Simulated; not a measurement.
Consider TaO2 (1T sheet).

The cell holds 3 atoms: 1 Ta and 2 O. Cell: a = 3.040 Å, b = 3.040 Å, c = 28.793 Å, α = 90.0°, β = 90.0°, γ = 120.0°. Vacuum lies along c.

```
Ta O
1.0
     0.00000    2.14946    2.14946
     2.14946   -2.14946    0.00000
    16.62358   16.62358  -16.62358
Ta O
1 2
Direct
  0.00000 0.00000 0.32120
  0.33333 0.66667 0.36022
  0.66667 0.33333 0.28217
```

The structure was relaxed with PBE. The structure was generated from a model, not taken from a measurement. The runs that relaxed it are not among those shown. The program's search for lower electronic states was switched off, so nothing shows that the state found is the lowest. Spin-orbit coupling is left out unless a run names it. PAW set soft_2, made with PBE.

A constrained-RPA run (non-magnetic PBE; Ta t2g + anion p, bands v7 to c2, 6×6×1 mesh, medium accuracy) builds 9 functions on bands 11 eV wide, with 13.0 electrons in the window. The bare on-site interaction is 13.0 eV and the bare J 0.57 eV.

Q: What U and J survive the screening?

On the Ta t2g shell, U = 6.66 eV (51 % of the bare value), U′ = 5.80 eV, J = 0.44 eV.

The parent state is non-magnetic and the interaction static (zero frequency); U depends on the window and the orbitals, so it belongs to this model alone. Spin-orbit coupling, which is strong for atoms this heavy, is left out. A window that holds the anion p bands defines a model with explicit ligands; its U belongs to that model and is not the U of DFT+U.

The run (SCF and constrained RPA, PBE, TaO2, 3 atoms, k-mesh 12×12×1, cutoff 420 eV, screening k-mesh 6×6×1) took 3.4 min on 4 threads of Arm Neoverse V1, shared host.

[Paths, hosts, dates, memory and timing lines, banners, echoed tables and standing remarks are left out of the program output.]

[Logs are printed without paths, hosts, clocks, repeated set-up lines and the standing remarks that a program may print on its own settings, such as how far it seeks lower states.]

[Runs of the session that timed out or met a known fault of the program may be left out.]

[Hosts, paths, dates, database ids (printed as entryN), source tags and the programs' standing remarks are cut or masked in the printed files.]
